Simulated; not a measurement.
**A single-molecule junction: (CH2)8 chain with thiolate ends, between Au (111) faces with adatoms**

Aim: how well does this molecule conduct, and through which levels?

Program: an electronic-structure code. Level of theory: DFT PBE, plane waves, PAW; relaxation of a junction, electrodes held but for their tips, in the first sound run; inputs show where later runs differ. Results are calculated unless marked as measured.

## 1. The structure

The cell holds 73 atoms: 47 Au, 2 S, 8 C and 16 H. Its edges and angles: a = 8.825 Å, b = 8.825 Å, c = 27.212 Å, α = 90.0°, β = 90.0°, γ = 60.0°. Electrodes: Au (111) 3x3 face with an adatom; the apex atoms were set 13.138 Å apart; the free molecule is SCCCCCCCCS. Regions: lower lead, 28 atoms (28 Au); bridge, 26 atoms (2 S, 8 C and 16 H); upper lead, 19 atoms (19 Au). The structure is stacked along c, and the current runs across the ab planes.

## 2. Relaxation of the scattering region

The bridge and the electrodes' tips relax, while 45 atoms stay at the lead's spacing, so that the ends still repeat as a lead. A lower cutoff serves here, since only the geometry is wanted.

The input, input.yaml:

```yaml
crystal:
  lattice:
    - [8.8246926292, 0.0, 0.0]
    - [4.4123463146, 7.6424079975, 0.0]
    - [0.0, 0.0, 27.2119539935]
  atoms:
    - { symbol: Au, position: [0.833333333, 0.833333333, 0.0] }
    - { symbol: Au, position: [0.833333333, 0.166666667, 0.0] }
    - { symbol: Au, position: [0.833333333, 0.5, 0.0] }
    - { symbol: Au, position: [0.166666667, 0.833333333, 0.0] }
    - { symbol: Au, position: [0.166666667, 0.166666667, 0.0] }
    - { symbol: Au, position: [0.166666667, 0.5, 0.0] }
    - { symbol: Au, position: [0.5, 0.833333333, 0.0] }
    - { symbol: Au, position: [0.5, 0.166666667, 0.0] }
    - { symbol: Au, position: [0.5, 0.5, 0.0] }
    - { symbol: Au, position: [0.944444444, 0.944444444, 0.08826184] }
    - { symbol: Au, position: [0.944444444, 0.277777778, 0.08826184] }
    - { symbol: Au, position: [0.944444444, 0.611111111, 0.08826184] }
    - { symbol: Au, position: [0.277777778, 0.944444444, 0.08826184] }
    - { symbol: Au, position: [0.277777778, 0.277777778, 0.08826184] }
    - { symbol: Au, position: [0.277777778, 0.611111111, 0.08826184] }
    - { symbol: Au, position: [0.611111111, 0.944444444, 0.08826184] }
    - { symbol: Au, position: [0.611111111, 0.277777778, 0.08826184] }
    - { symbol: Au, position: [0.611111111, 0.611111111, 0.08826184] }
    - { symbol: Au, position: [0.055555556, 0.055555556, 0.176523679] }
    - { symbol: Au, position: [0.055555556, 0.388888889, 0.176523679] }
    - { symbol: Au, position: [0.055555556, 0.722222222, 0.176523679] }
    - { symbol: Au, position: [0.388888889, 0.055555556, 0.176523679] }
    - { symbol: Au, position: [0.388888889, 0.388888889, 0.176523679] }
    - { symbol: Au, position: [0.388888889, 0.722222222, 0.176523679] }
    - { symbol: Au, position: [0.722222222, 0.055555556, 0.176523679] }
    - { symbol: Au, position: [0.722222222, 0.388888889, 0.176523679] }
    - { symbol: Au, position: [0.722222222, 0.722222222, 0.176523679] }
    - { symbol: Au, position: [0.5, 0.5, 0.25860719] }
    - { symbol: S, position: [0.354628099, 0.409893175, 0.311994348] }
    - { symbol: C, position: [0.392968375, 0.500181286, 0.367438392] }
    - { symbol: C, position: [0.310600285, 0.463221023, 0.411784704] }
    - { symbol: C, position: [0.342355887, 0.538642004, 0.458789571] }
    - { symbol: C, position: [0.260076499, 0.502392798, 0.503468249] }
    - { symbol: C, position: [0.291971372, 0.577585948, 0.550432492] }
    - { symbol: C, position: [0.209490697, 0.541521239, 0.595097038] }
    - { symbol: C, position: [0.241497001, 0.616646882, 0.642122026] }
    - { symbol: C, position: [0.158514831, 0.580224064, 0.686438484] }
    - { symbol: S, position: [0.196452395, 0.670301326, 0.742011002] }
    - { symbol: H, position: [0.337249914, 0.64121539, 0.362298516] }
    - { symbol: H, position: [0.534363832, 0.441803541, 0.372481755] }
    - { symbol: H, position: [0.169213551, 0.520862635, 0.406158185] }
    - { symbol: H, position: [0.365907679, 0.321650513, 0.416288293] }
    - { symbol: H, position: [0.483493066, 0.481303319, 0.464716916] }
    - { symbol: H, position: [0.287278099, 0.680222655, 0.45458403] }
    - { symbol: H, position: [0.315035115, 0.360828254, 0.507656337] }
    - { symbol: H, position: [0.118927086, 0.559831476, 0.497553503] }
    - { symbol: H, position: [0.433123631, 0.520027484, 0.556368477] }
    - { symbol: H, position: [0.237146768, 0.719127687, 0.54623339] }
    - { symbol: H, position: [0.068319685, 0.599179893, 0.589162917] }
    - { symbol: H, position: [0.264249578, 0.399977996, 0.599282711] }
    - { symbol: H, position: [0.186763456, 0.758138545, 0.637629022] }
    - { symbol: H, position: [0.382922851, 0.5584608, 0.647784431] }
    - { symbol: H, position: [0.213613358, 0.439276273, 0.691580781] }
    - { symbol: H, position: [0.017109585, 0.63922771, 0.681276365] }
    - { symbol: Au, position: [0.5, 0.5, 0.74139281] }
    - { symbol: Au, position: [0.277777778, 0.277777778, 0.823476321] }
    - { symbol: Au, position: [0.277777778, 0.611111111, 0.823476321] }
    - { symbol: Au, position: [0.277777778, 0.944444444, 0.823476321] }
    - { symbol: Au, position: [0.611111111, 0.277777778, 0.823476321] }
    - { symbol: Au, position: [0.611111111, 0.611111111, 0.823476321] }
    - { symbol: Au, position: [0.611111111, 0.944444444, 0.823476321] }
    - { symbol: Au, position: [0.944444444, 0.277777778, 0.823476321] }
    - { symbol: Au, position: [0.944444444, 0.611111111, 0.823476321] }
    - { symbol: Au, position: [0.944444444, 0.944444444, 0.823476321] }
    - { symbol: Au, position: [0.388888889, 0.388888889, 0.91173816] }
    - { symbol: Au, position: [0.388888889, 0.722222222, 0.91173816] }
    - { symbol: Au, position: [0.388888889, 0.055555556, 0.91173816] }
    - { symbol: Au, position: [0.722222222, 0.388888889, 0.91173816] }
    - { symbol: Au, position: [0.722222222, 0.722222222, 0.91173816] }
    - { symbol: Au, position: [0.722222222, 0.055555556, 0.91173816] }
    - { symbol: Au, position: [0.055555556, 0.388888889, 0.91173816] }
    - { symbol: Au, position: [0.055555556, 0.722222222, 0.91173816] }
    - { symbol: Au, position: [0.055555556, 0.055555556, 0.91173816] }
kpoints:
  mp_grid: { grid: [2, 2, 1] }
scf:
  occupations: { method: fermi_dirac, width: 0.1 }
hamiltonian:
  xc: pbe
relax:
  constraints:
    - { sites: [0, 1, 2, 3, 4, 5, 6, 7, 8, 9, 10, 11, 12, 13, 14, 15, 16, 17, 18, 19, 20, 21, 22, 23, 24, 25, 26, 55, 56, 57, 58, 59, 60, 61, 62, 63, 64, 65, 66, 67, 68, 69, 70, 71, 72] }
  f_tol: 0.06
  max_steps: 35
basis:
  ecutwfc: "350 eV"
```

Run with:

```bash
> dft run input.yaml --threads 16 --pin off --max-ram 32768MiB --backend cpu --events-out ev --progress --plain --runs-dir out
```

Numbers of over 12 decimals in the logs are rounded to 6 here.

Log:

```text
Warning: basis.ecutwfc = 350 eV is below the records' recommended 420 eV, and the density's cutoff is lower with it unless basis.ecutrho_ratio is high enough to keep the records' density cutoff: compare with a run at a higher cutoff
Engine: dft, aarch64-unknown-linux-gnu
Pseudopotentials: kind: paw
Pseudopotential: Au, paw, valence charge 19, recommended cutoff 420 eV (normal), Au.paw
Pseudopotential: S, paw, valence charge 6, recommended cutoff 420 eV (normal), S.paw
Pseudopotential: C, paw, valence charge 4, recommended cutoff 420 eV (normal), C.paw
Pseudopotential: H, paw, valence charge 1, recommended cutoff 420 eV (normal), H.paw
Functional definition: PBE
  parameter kappa = 0.804
  parameter beta = 0.066725
  exchange = pbe_x(kappa = kappa, mu = beta*pi^2/3)
  correlation = pbe_c(beta = beta)
Crystal: 73 atoms, lattice volume = 1835.226 Å³
Basis set: ecut = 350 eV, 27401 PW (Γ), exchange–correlation on 108×108×360 points (8 copies of the dense FFT grid, shifted against one another)
Bands: 572, of which v1, the nominal top of the filled ones, is band 477 counted from 1 (476 counted from 0)
Symmetry: 1 space group operations
Space group: P1 (ITA 1), of the structure as read, at distance tolerance 1.2e-4 Å
k-points: 4
Non-local potential: Au, projectors of the file, l = 0: 3, l = 1: 2, l = 2: 2, l = 3: 1
Non-local potential: S, projectors of the file, l = 0: 2, l = 1: 2, l = 2: 2
Non-local potential: C, projectors of the file, l = 0: 2, l = 1: 2, l = 2: 1
Non-local potential: H, projectors of the file, l = 0: 2, l = 1: 1
PAW form: soft (Blöchl's): semilocal exchange-correlation on the pseudo side does not see the compensation charge
PAW one-centre angular grid: Au, 590 points (default); XC on 64 Gauss nodes
PAW one-centre angular grid: S, 110 points (default); XC on 64 Gauss nodes
PAW one-centre angular grid: C, 110 points (default); XC on 64 Gauss nodes
PAW one-centre angular grid: H, 110 points (default); XC on 64 Gauss nodes
Initial density: superposition of atomic densities (neutral atoms: chi_scale 0, normalization atom), corrected by the library's trained network
Initial wavefunctions: pseudopotential atomic-orbital guess
Functional: x = pbe(κ = 0.804, μ = 0.219515), c = pbe(β = 0.066725)
SCF iter   1: F=—  HF=-622078.108889 eV  |F-HF|=—  |Δ(HF+E_count)|=         —  Δρ=4.08e-3  dr2=4.59e0  ethr=1.77e-3  ⟨swp⟩=5.8  Hψ=8499  notcnv=0  defer=143
preconditioner: auto → LDOS  [metal: Δε(μ)=0.018 eV  Ē_g=8.788 eV  σ=0.100 eV  W_gap=0.05  n_scr=434 (ndim 8)  ℏωp=20.8 eV  f_vac=0.415  D(μ)=32.29/eV (n_scr^D=188)  β→1.0]
SCF iter   2: F=—  HF=-622077.943905 eV  |F-HF|=—  |Δ(HF+E_count)|=   1.65e-1  Δρ=2.83e-3  dr2=4.26e-1  ethr=4.81e-4  ⟨swp⟩=2.2  Hψ=2665  notcnv=0  defer=265
SCF iter   3: F=—  HF=-622077.904196 eV  |F-HF|=—  |Δ(HF+E_count)|=   3.97e-2  Δρ=9.24e-4  dr2=8.38e-2  ethr=4.47e-5  ⟨swp⟩=2.0  Hψ=3282  notcnv=0  defer=265
SCF iter   4: F=—  HF=-622077.899257 eV  |F-HF|=—  |Δ(HF+E_count)|=   4.94e-3  Δρ=3.14e-4  dr2=1.13e-2  ethr=8.79e-6  ⟨swp⟩=2.0  Hψ=3835  notcnv=0  defer=262
SCF iter   5: F=—  HF=-622077.898427 eV  |F-HF|=—  |Δ(HF+E_count)|=   8.30e-4  Δρ=1.37e-4  dr2=1.24e-3  ethr=1.18e-6  ⟨swp⟩=2.0  Hψ=3177  notcnv=0  defer=262
SCF iter   6: F=—  HF=-622077.898339 eV  |F-HF|=—  |Δ(HF+E_count)|=   8.83e-5  Δρ=5.02e-5  dr2=1.60e-4  ethr=1.30e-7  ⟨swp⟩=2.0  Hψ=3350  notcnv=0  defer=261
SCF iter   7: F=-622077.898300 eV  HF=-622077.898320 eV  |F-HF|=2.02e-5  |Δ(HF+E_count)|=   1.88e-5  Δρ=2.11e-5  dr2=2.43e-5  ethr=9.44e-9  ⟨swp⟩=2.0  Hψ=7266  notcnv=0
SCF 1 converged in 7 iterations: F = -622077.898300 eV  dr2 = 2.43e-5
  greatest PAW one-centre occupation: 1.001 electrons in one spin orbital (limit 2), on the Au atom at site 25 (counted from 0), in its partial waves of l = 0
relax step   1: F+E_penalty+E_count = -622077.89829994 eV  Δ(F+E_penalty+E_count) = +0.000e0 eV  max|allowed force component| = 1.801e0 eV/Å  Δτ_max = 0.0000 Å  (7 SCF iters, dr2 threshold 9.00e-5 eV, accepted)
Initial density: handed on by an earlier stage of this run
Initial wavefunctions: those handed on with the density
iter 1 solved again at ethr=3.65e-5 eV; its pass at ethr=3.10e-3 eV (dr2=3.48e-1 eV) is discarded
SCF iter   1: F=—  HF=-622078.393595 eV  |F-HF|=—  |Δ(HF+E_count)|=         —  Δρ=4.28e-3  dr2=3.64e-1  ethr=3.65e-5  ⟨swp⟩=2.0  Hψ=8405  notcnv=0  defer=267
preconditioner: auto → LDOS  [metal: Δε(μ)=0.011 eV  Ē_g=8.917 eV  σ=0.100 eV  W_gap=0.03  n_scr=434 (ndim 8)  ℏωp=20.8 eV  f_vac=0.415  D(μ)=30.09/eV (n_scr^D=176)  β→1.0]
SCF iter   2: F=—  HF=-622078.366593 eV  |F-HF|=—  |Δ(HF+E_count)|=   2.70e-2  Δρ=1.66e-3  dr2=7.96e-2  ethr=3.65e-5  ⟨swp⟩=2.2  Hψ=3828  notcnv=0  defer=267
SCF iter   3: F=—  HF=-622078.349936 eV  |F-HF|=—  |Δ(HF+E_count)|=   1.67e-2  Δρ=7.10e-4  dr2=1.76e-2  ethr=8.35e-6  ⟨swp⟩=2.0  Hψ=4031  notcnv=0  defer=267
SCF iter   4: F=—  HF=-622078.346211 eV  |F-HF|=—  |Δ(HF+E_count)|=   3.73e-3  Δρ=1.96e-4  dr2=1.30e-3  ethr=1.84e-6  ⟨swp⟩=2.0  Hψ=3322  notcnv=0  defer=267
SCF iter   5: F=—  HF=-622078.346000 eV  |F-HF|=—  |Δ(HF+E_count)|=   2.11e-4  Δρ=4.74e-5  dr2=1.41e-4  ethr=1.36e-7  ⟨swp⟩=2.0  Hψ=3758  notcnv=0  defer=267
SCF iter   6: F=-622078.345983 eV  HF=-622078.345991 eV  |F-HF|=7.80e-6  |Δ(HF+E_count)|=   8.77e-6  Δρ=1.68e-5  dr2=1.02e-5  ethr=1.05e-8  ⟨swp⟩=3.0  Hψ=7350  notcnv=0
SCF 2 converged in 6 iterations: F = -622078.345983 eV  dr2 = 1.02e-5
relax step   2: F+E_penalty+E_count = -622078.34598334 eV  Δ(F+E_penalty+E_count) = -4.477e-1 eV  max|allowed force component| = 7.389e-1 eV/Å  Δτ_max = 0.1968 Å  (6 SCF iters, dr2 threshold 1.00e-4 eV, accepted)
SCF iter   1: F=—  HF=-622078.645686 eV  |F-HF|=—  |Δ(HF+E_count)|=         —  Δρ=7.91e-3  dr2=6.16e-1  ethr=7.29e-4  ⟨swp⟩=5.2  Hψ=5974  notcnv=0  defer=232
preconditioner: auto → LDOS  [metal: Δε(μ)=0.131 eV  Ē_g=8.917 eV  σ=0.100 eV  W_gap=0.29  n_scr=434 (ndim 8)  ℏωp=20.8 eV  f_vac=0.415  D(μ)=29.97/eV (n_scr^D=176)  β→1.0]
SCF iter   2: F=—  HF=-622078.552823 eV  |F-HF|=—  |Δ(HF+E_count)|=   9.29e-2  Δρ=2.49e-3  dr2=1.51e-1  ethr=6.46e-5  ⟨swp⟩=2.2  Hψ=3901  notcnv=0  defer=258
SCF iter   3: F=—  HF=-622078.509170 eV  |F-HF|=—  |Δ(HF+E_count)|=   4.37e-2  Δρ=9.11e-4  dr2=2.07e-2  ethr=1.59e-5  ⟨swp⟩=3.0  Hψ=3434  notcnv=0  defer=258
SCF iter   4: F=—  HF=-622078.505083 eV  |F-HF|=—  |Δ(HF+E_count)|=   4.09e-3  Δρ=1.43e-4  dr2=4.18e-4  ethr=2.17e-6  ⟨swp⟩=2.0  Hψ=3446  notcnv=0  defer=247
SCF iter   5: F=—  HF=-622078.505016 eV  |F-HF|=—  |Δ(HF+E_count)|=   6.74e-5  Δρ=4.63e-5  dr2=7.06e-5  ethr=4.38e-8  ⟨swp⟩=3.0  Hψ=3282  notcnv=0  defer=247
[...]
Σ components = -622078.946576   (vs F -622078.946576, Δ=0.00e0)
--- Forces (eV/Å), atoms counted from 1 ---
  atom   1  Au     0.02156137    -0.00924029    -0.03632547
  atom   2  Au     0.00526136    -0.01098987    -0.01263824
  atom   3  Au     0.02217737    -0.00487113    -0.00837550
  atom   4  Au     0.01913218     0.00160257     0.02432029
  atom   5  Au     0.03234725    -0.00702731     0.03617383
  atom   6  Au     0.00065367    -0.02247807     0.01233785
  atom   7  Au    -0.03497850     0.01309045     0.00668214
  atom   8  Au    -0.02627889     0.02315543    -0.00682964
  atom   9  Au    -0.01636013     0.00969751     0.07667535
  atom  10  Au     0.00391523    -0.00250078    -0.21907854
  atom  11  Au    -0.09400782     0.04782123    -0.18580908
  atom  12  Au     0.00735619    -0.00101349    -0.21832331
  atom  13  Au     0.00578788    -0.08579505    -0.17389453
  atom  14  Au     0.08081606     0.04206655    -0.15597226
  atom  15  Au    -0.02005546     0.01440965    -0.30803245
  atom  16  Au    -0.01070438     0.00161509    -0.23692048
  atom  17  Au     0.02619365    -0.00394346    -0.30015867
  atom  18  Au     0.01712348    -0.01550064    -0.31497509
  atom  19  Au     0.01039347     0.02306567     0.10765171
  atom  20  Au    -0.01096514    -0.02063723     0.10203936
  atom  21  Au    -0.07539736     0.03882262     0.13270581
  atom  22  Au    -0.01207659     0.00766486     0.06686850
  atom  23  Au    -0.29442032    -0.13393585     0.11270287
  atom  24  Au     0.03734733     0.22010689     0.22078394
  atom  25  Au     0.00570436    -0.11718596     0.08750190
  atom  26  Au     0.26968633    -0.09911471     0.07282034
  atom  27  Au     0.07938325     0.04108631     0.10537185
  atom  28  Au    -0.00002811     0.00274921    -0.00693574
  atom  29  S      0.00240859     0.00008780     0.00478810
  atom  30  C      0.01570124    -0.02075446    -0.02364164
  atom  31  C     -0.01038914    -0.01243114    -0.01543938
  atom  32  C      0.00136263     0.01236137    -0.01405936
  atom  33  C     -0.01008987    -0.01077679    -0.00156884
  atom  34  C     -0.00123789     0.01066949    -0.00228561
  atom  35  C     -0.00392717    -0.00628337     0.00182864
  atom  36  C      0.00356568     0.00356365     0.00316420
  atom  37  C      0.00913082    -0.00740515     0.00140158
  atom  38  S      0.01191793    -0.01672284    -0.00320146
  atom  39  H     -0.00991596    -0.00100507     0.03031028
  atom  40  H      0.00007138     0.00712912    -0.00068531
[...]
atom  62  Au     0.03188445    -0.05592512    -0.71283140
  atom  63  Au    -0.04169601     0.02418902    -0.11014319
  atom  64  Au    -0.06476497     0.05092000    -0.10158903
  atom  65  Au     0.05277763     0.03161127     0.14585772
  atom  66  Au     0.02184181    -0.05264713     0.15157752
  atom  67  Au    -0.02888075     0.01804639     0.21932063
  atom  68  Au    -0.04794727     0.03139693     0.36141905
  atom  69  Au    -0.04863069    -0.02026042     0.21626759
  atom  70  Au    -0.00697315     0.04932667     0.21418291
  atom  71  Au    -0.03882595    -0.04577230     0.20994929
  atom  72  Au     0.07961029    -0.04469718     0.08123052
  atom  73  Au     0.01513445     0.04336260     0.20745893
  max |Σ_I F_I| component: 3.76e-4 eV/Å
--- Relaxed structure (33 steps of the walk, 32 accepted, 0 SCFs on fresh bases) ---
  F+E_penalty+E_count = -622078.94657638 eV   max|allowed force component| = 3.031e-2 eV/Å
  atoms:
    - { symbol: Au, position: [0.833333, 0.833333, 0.0] }
    - { symbol: Au, position: [0.833333333, 0.166667, 0.0] }
    - { symbol: Au, position: [0.833333, 0.5, 0.0] }
    - { symbol: Au, position: [0.166666667, 0.833333, 0.0] }
    - { symbol: Au, position: [0.166667, 0.166667, 0.0] }
    - { symbol: Au, position: [0.166667, 0.5, 0.0] }
    - { symbol: Au, position: [0.5, 0.833333, 0.0] }
    - { symbol: Au, position: [0.5, 0.166667, 0.0] }
    - { symbol: Au, position: [0.500000, 0.5, 0.0] }
    - { symbol: Au, position: [0.944444, 0.944444, 0.08826184] }
    - { symbol: Au, position: [0.944444, 0.277778, 0.08826184] }
    - { symbol: Au, position: [0.944444, 0.611111, 0.08826184] }
    - { symbol: Au, position: [0.277778, 0.944444, 0.08826184] }
    - { symbol: Au, position: [0.277778, 0.277778, 0.08826184] }
    - { symbol: Au, position: [0.277777778, 0.611111, 0.08826184] }
    - { symbol: Au, position: [0.611111, 0.944444, 0.08826184] }
    - { symbol: Au, position: [0.611111, 0.277778, 0.08826184] }
    - { symbol: Au, position: [0.611111111, 0.611111, 0.08826184] }
    - { symbol: Au, position: [0.055556, 0.055555556, 0.176524] }
    - { symbol: Au, position: [0.055556, 0.388889, 0.176524] }
    - { symbol: Au, position: [0.055556, 0.722222, 0.176524] }
    - { symbol: Au, position: [0.388889, 0.055555556, 0.176524] }
    - { symbol: Au, position: [0.388888889, 0.388889, 0.176524] }
    - { symbol: Au, position: [0.388889, 0.722222, 0.176524] }
    - { symbol: Au, position: [0.722222222, 0.055555556, 0.176524] }
    - { symbol: Au, position: [0.722222, 0.388889, 0.176524] }
    - { symbol: Au, position: [0.722222, 0.722222, 0.176524] }
    - { symbol: Au, position: [0.493602, 0.500246, 0.256503] }
    - { symbol: S, position: [0.547835, 0.430463, 0.337322] }
    - { symbol: C, position: [0.346079, 0.571034, 0.371712] }
    - { symbol: C, position: [0.338070, 0.472884, 0.417029] }
    - { symbol: C, position: [0.219249, 0.595417, 0.457377] }
    - { symbol: C, position: [0.222000, 0.498067, 0.504361] }
    - { symbol: C, position: [0.182354, 0.610588, 0.550450] }
    - { symbol: C, position: [0.205164, 0.512881, 0.598934] }
    - { symbol: C, position: [0.244360, 0.602659, 0.641173] }
    - { symbol: C, position: [0.271322, 0.513722, 0.691045] }
    - { symbol: S, position: [0.368233, 0.607386, 0.732687] }
    - { symbol: H, position: [0.232009, 0.612744, 0.347711] }
    - { symbol: H, position: [0.350960, 0.688671, 0.382597] }
    - { symbol: H, position: [0.296797, 0.378681, 0.406005] }
    - { symbol: H, position: [0.471359, 0.394207, 0.432257] }
    - { symbol: H, position: [0.264869, 0.688230, 0.466370] }
    - { symbol: H, position: [0.084137, 0.675906, 0.443672] }
    - { symbol: H, position: [0.353668, 0.382135, 0.508615] }
    - { symbol: H, position: [0.130893, 0.447148, 0.501047] }
    - { symbol: H, position: [0.272406, 0.663570, 0.550621] }
    - { symbol: H, position: [0.049470, 0.725645, 0.548390] }
    - { symbol: H, position: [0.088200, 0.502543, 0.607066] }
    - { symbol: H, position: [0.315142, 0.377411, 0.595437] }
    - { symbol: H, position: [0.139438, 0.740321, 0.644313] }
    - { symbol: H, position: [0.363960, 0.606538, 0.631689] }
    - { symbol: H, position: [0.359634, 0.371586, 0.688875] }
    - { symbol: H, position: [0.147858, 0.537678, 0.707745] }
    - { symbol: Au, position: [0.685358, 0.407278, 0.743150] }
    - { symbol: Au, position: [0.277778, 0.277778, 0.823476321] }
    - { symbol: Au, position: [0.277777778, 0.611111, 0.823476321] }
    - { symbol: Au, position: [0.277778, 0.944444, 0.823476321] }
    - { symbol: Au, position: [0.611111, 0.277778, 0.823476321] }
    - { symbol: Au, position: [0.611111111, 0.611111, 0.823476321] }
    - { symbol: Au, position: [0.611111, 0.944444, 0.823476321] }
    - { symbol: Au, position: [0.944444, 0.277778, 0.823476321] }
    - { symbol: Au, position: [0.944444, 0.611111, 0.823476321] }
    - { symbol: Au, position: [0.944444, 0.944444, 0.823476321] }
    - { symbol: Au, position: [0.388888889, 0.388889, 0.91173816] }
    - { symbol: Au, position: [0.388889, 0.722222, 0.91173816] }
    - { symbol: Au, position: [0.388889, 0.055555556, 0.91173816] }
    - { symbol: Au, position: [0.722222, 0.388889, 0.91173816] }
    - { symbol: Au, position: [0.722222, 0.722222, 0.91173816] }
    - { symbol: Au, position: [0.722222222, 0.055555556, 0.91173816] }
    - { symbol: Au, position: [0.055556, 0.388889, 0.91173816] }
    - { symbol: Au, position: [0.055556, 0.722222, 0.91173816] }
    - { symbol: Au, position: [0.055556, 0.055555556, 0.91173816] }
[key lines of the parts left out:]
SCF converged after 7 iterations
Free energy (F): -622078.946576 eV
Fermi energy:    7.057816 eV
```

Run time: 17 min. Hardware: 16 threads of Arm Neoverse N1, shared host; peak memory 12 GiB; 4.3 h of CPU time.

This run has no spin polarisation although its electron count is odd.

(Continued in part 2 of 3.)

[Logs are printed without paths, hosts, clocks, repeated set-up lines and the standing remarks that a program may print on its own settings, such as how far it seeks lower states.]

[Hosts, paths, dates, database ids (printed as entryN), source tags and the programs' standing remarks are cut or masked in the printed files.]
